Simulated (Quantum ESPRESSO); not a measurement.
# BP(110), H on both faces: a series in the number of layers, part 9 of 11

Aim: how the results for BP(110), H on both faces change with the number of layers.

Quantum ESPRESSO 7.5; plane-wave DFT, PBE, GBRV ultrasoft pseudopotentials.

So far. Step 14 (Relaxing the ions, 9 layers): The relaxation lowers the energy by 3 meV an atom.

### 15. Ground state, 9 layers

m6.f0.in

```
&control
  prefix = 'm6.f0'
  outdir = './out'
  pseudo_dir = './pseudo'
  calculation = 'scf'
  tprnfor = .true.
  tefield = .true.
  dipfield = .true.
/
&system
  ibrav = 0
  nat = 22
  ntyp = 3
  ecutwfc = 40
  ecutrho = 200
  occupations = 'smearing'
  smearing = 'fd'
  degauss = 0.002
  edir = 3
  emaxpos = 0.97
  eopreg = 0.04
  eamp = 0.0
  nbnd = 42
/
&electrons
  conv_thr = 1e-09
  mixing_beta = 0.4
  electron_maxstep = 120
  mixing_mode = 'plain'
/
ATOMIC_SPECIES
  H   1.0080  h_pbe_v1.4.uspp.F.UPF
  B   10.8100  b_pbe_v1.4.uspp.F.UPF
  P   30.9738  p_pbe_v1.5.uspp.F.UPF
CELL_PARAMETERS angstrom
  4.54541306200000 0.00000000000000 0.00000000000000
  0.00000000000000 3.21512276000000 0.00000000000000
  0.00000000000000 0.00000000000000 31.18305912318571
ATOMIC_POSITIONS crystal
  H   0.422338031600 0.500000000000 0.258124688100
  H   0.852166540500 0.000000000000 0.261352282100
  B   0.001127050600 0.000000000000 0.293536764700
  P   0.241624687700 0.500000000000 0.295382962300
  B   0.502706394600 0.500000000000 0.345151630400
  P   0.751667643700 0.000000000000 0.345065950900
  B   0.000913479900 0.000000000000 0.396734029500
  P   0.251370020300 0.500000000000 0.396804840700
  B   0.501878942100 0.500000000000 0.448366734500
  P   0.751883723700 0.000000000000 0.448373225200
  B   0.001393122700 0.000000000000 0.500000000000
  P   0.251623325700 0.500000000000 0.500000000000
  B   0.501878942100 0.500000000000 0.551633265500
  P   0.751883723700 0.000000000000 0.551626774800
  B   0.000913479900 0.000000000000 0.603265970500
  P   0.251370020300 0.500000000000 0.603195159300
  B   0.502706394600 0.500000000000 0.654848369600
  P   0.751667643700 0.000000000000 0.654934049100
  B   0.001127050600 0.000000000000 0.706463235300
  P   0.241624687700 0.500000000000 0.704617037700
  H   0.852166540500 0.000000000000 0.738647717900
  H   0.422338031600 0.500000000000 0.741875311900
K_POINTS automatic
  4 6 1 0 0 0
```

On the command line:

```sh
OMP_NUM_THREADS=1 mpirun -n 4 pw.x -nk 2 -in m6.f0.in > m6.f0.out
```

The program printed:

```text
[banner, memory and clock lines left out]
Program PWSCF v.7.5 starts
[...]
number of electrons       =        76.00
     number of Kohn-Sham states=           42
     kinetic-energy cutoff     =      40.0000  Ry
     charge density cutoff     =     200.0000  Ry
[...]
number of k points=    14  Fermi-Dirac smearing, width (Ry)=  0.0020
[...]
Dense  grid:   146973 G-vectors     FFT dimensions: (  40,  27, 270)
[...]
negative rho (up, down):  1.652E-04 0.000E+00
[...]
Starting wfcs are   76 randomized atomic wfcs
[...]
negative rho (up, down):  1.944E-04 0.000E+00
[...]
estimated scf accuracy    <       1.60124879 Ry
[...]
negative rho (up, down):  2.427E-04 0.000E+00
[...]
estimated scf accuracy    <       0.26392283 Ry
[...]
negative rho (up, down):  3.894E-04 0.000E+00
[...]
estimated scf accuracy    <       0.03658486 Ry
[...]
negative rho (up, down):  4.203E-04 0.000E+00
[...]
estimated scf accuracy    <       0.01011073 Ry
[...]
negative rho (up, down):  4.354E-04 0.000E+00
[...]
estimated scf accuracy    <       0.00193353 Ry
[...]
negative rho (up, down):  4.549E-04 0.000E+00
[...]
estimated scf accuracy    <       0.00036950 Ry
[...]
negative rho (up, down):  4.663E-04 0.000E+00
[...]
estimated scf accuracy    <       0.00020170 Ry
[...]
negative rho (up, down):  4.708E-04 0.000E+00
[...]
estimated scf accuracy    <       0.00008153 Ry
[...]
negative rho (up, down):  4.742E-04 0.000E+00
[...]
estimated scf accuracy    <       0.00000302 Ry
[...]
negative rho (up, down):  4.757E-04 0.000E+00
[...]
estimated scf accuracy    <       0.00000117 Ry
[...]
negative rho (up, down):  4.765E-04 0.000E+00
[...]
estimated scf accuracy    <       0.00000008 Ry
[...]
negative rho (up, down):  4.769E-04 0.000E+00
[...]
estimated scf accuracy    <       0.00000005 Ry
[...]
negative rho (up, down):  4.771E-04 0.000E+00
[...]
estimated scf accuracy    <          8.6E-09 Ry
[...]
negative rho (up, down):  4.772E-04 0.000E+00
[...]
Total length         56.5703 bohr
[...]
estimated scf accuracy    <          2.4E-09 Ry
[...]
negative rho (up, down):  4.774E-04 0.000E+00
[...]
Computed dipole along edir(3) :
        Dipole                0.0001 Ry au,          0.0003 Debye
        Dipole field          0.0000 Ry au,
        Potential amp.       -0.0001 Ry
        Total length         56.5703 bohr
[...]
the Fermi energy is     2.7904 ev
!    total energy              =    -202.43079049 Ry
     estimated scf accuracy    <          4.1E-10 Ry
     smearing contrib. (-TS)   =      -0.00000000 Ry
     internal energy E=F+TS    =    -202.43079049 Ry
[...]
one-electron contribution =   -3500.79787774 Ry
     hartree contribution      =    1774.61595504 Ry
     xc contribution           =     -83.63821181 Ry
     ewald contribution        =    1607.38934402 Ry
     electric field correction =       0.00000000 Ry
     convergence has been achieved in  15 iterations
     negative rho (up, down):  4.774E-04 0.000E+00
[...]
Total force =     0.001564     Total SCF correction =     0.000051
[...]
```

Run time: 82 s. Hardware: 4 MPI ranks of Arm Neoverse V2, shared host; peak memory 1 GiB; 5.4 min of CPU time.

This step gave:

```
Fermi energy                         : 2.790 eV
dipole along the normal              : 6.25e-5 e·Å
valence top, on the run's zero       : 2.066 eV
conduction bottom, on the run's zero : 3.677 eV
gap by band count                    : 1.611 eV
```

### 16. Self-consistent run, 9 layers: field 0.1 V/Å

m6.f1.in is the input of step 15 with these lines changed:

```diff
@@ -1,3 +1,3 @@
 &control
-  prefix = 'm6.f0'
+  prefix = 'm6.f1'
   outdir = './out'
@@ -21,3 +21,3 @@
   eopreg = 0.04
-  eamp = 0.0
+  eamp = 0.00194469
   nbnd = 42
@@ -29,2 +29,3 @@
   mixing_mode = 'plain'
+  startingpot = 'file'
 /
```

On the command line:

```sh
cp -r out/m6.f0.save out/m6.f1.save
OMP_NUM_THREADS=1 mpirun -n 4 pw.x -nk 2 -in m6.f1.in > m6.f1.out
```

The program printed:

```text
[banner, memory and clock lines left out]
Program PWSCF v.7.5 starts
[...]
number of electrons       =        76.00
     number of Kohn-Sham states=           42
     kinetic-energy cutoff     =      40.0000  Ry
     charge density cutoff     =     200.0000  Ry
[...]
number of k points=    14  Fermi-Dirac smearing, width (Ry)=  0.0020
[...]
Dense  grid:   146973 G-vectors     FFT dimensions: (  40,  27, 270)
[...]
The initial density is read from file :
[...]
negative rho (up, down):  4.774E-04 0.000E+00
[...]
Starting wfcs are   76 randomized atomic wfcs
[...]
negative rho (up, down):  4.777E-04 0.000E+00
[...]
estimated scf accuracy    <       0.02478196 Ry
[...]
negative rho (up, down):  4.778E-04 0.000E+00
[...]
estimated scf accuracy    <       0.14709121 Ry
[...]
negative rho (up, down):  4.781E-04 0.000E+00
[...]
estimated scf accuracy    <       0.00049195 Ry
[...]
negative rho (up, down):  4.776E-04 0.000E+00
[...]
estimated scf accuracy    <       0.00002106 Ry
[...]
negative rho (up, down):  4.774E-04 0.000E+00
[...]
estimated scf accuracy    <       0.00000991 Ry
[...]
negative rho (up, down):  4.774E-04 0.000E+00
[...]
estimated scf accuracy    <       0.00000269 Ry
[...]
negative rho (up, down):  4.773E-04 0.000E+00
[...]
estimated scf accuracy    <       0.00000041 Ry
[...]
negative rho (up, down):  4.773E-04 0.000E+00
[...]
estimated scf accuracy    <       0.00000015 Ry
[...]
negative rho (up, down):  4.773E-04 0.000E+00
[...]
estimated scf accuracy    <       0.00000005 Ry
[...]
negative rho (up, down):  4.773E-04 0.000E+00
[...]
estimated scf accuracy    <       0.00000004 Ry
[...]
negative rho (up, down):  4.773E-04 0.000E+00
[...]
estimated scf accuracy    <          1.8E-09 Ry
[...]
negative rho (up, down):  4.773E-04 0.000E+00
[...]
Computed dipole along edir(3) :
        Dipole                0.2153 Ry au,          0.5472 Debye
        Dipole field          0.0009 Ry au,
        E field amplitude [Ha a.u.]:  1.9447E-03
        Potential amp.        0.1205 Ry
        Total length         56.5703 bohr
[...]
the Fermi energy is     2.8093 ev
!    total energy              =    -202.43120955 Ry
     estimated scf accuracy    <          9.8E-10 Ry
     smearing contrib. (-TS)   =      -0.00000000 Ry
     internal energy E=F+TS    =    -202.43120955 Ry
[...]
one-electron contribution =   -3500.79626635 Ry
     hartree contribution      =    1774.61452763 Ry
     xc contribution           =     -83.63816695 Ry
     ewald contribution        =    1607.38934402 Ry
     electric field correction =      -0.00064790 Ry
     convergence has been achieved in  12 iterations
     negative rho (up, down):  4.773E-04 0.000E+00
[...]
Total force =     0.002146     Total SCF correction =     0.000099
[...]
```

Elapsed: 77 s, on 4 MPI ranks; peak memory 0.91 GiB.

Numbers from this step:

```
free energy                          : -2754.2169 eV
Fermi energy                         : 2.809 eV
dipole along the normal              : 0.1139 e·Å
valence top, on the run's zero       : 2.087 eV
conduction bottom, on the run's zero : 3.690 eV
gap by band count                    : 1.603 eV
```

(Part 9 of 11 ends here.)

[Logs are printed without paths, hosts, clocks, repeated set-up lines and the standing remarks that a program may print on its own settings, such as how far it seeks lower states.]

[Hosts, paths, dates, database ids (printed as entryN), source tags and the programs' standing remarks are cut or masked in the printed files.]

[Maps of the electrostatic potential energy from the unnamed code leave out the sawtooth potential of an applied field or a dipole correction, so their vacuum need not be flat; planar profiles and work functions include it.]
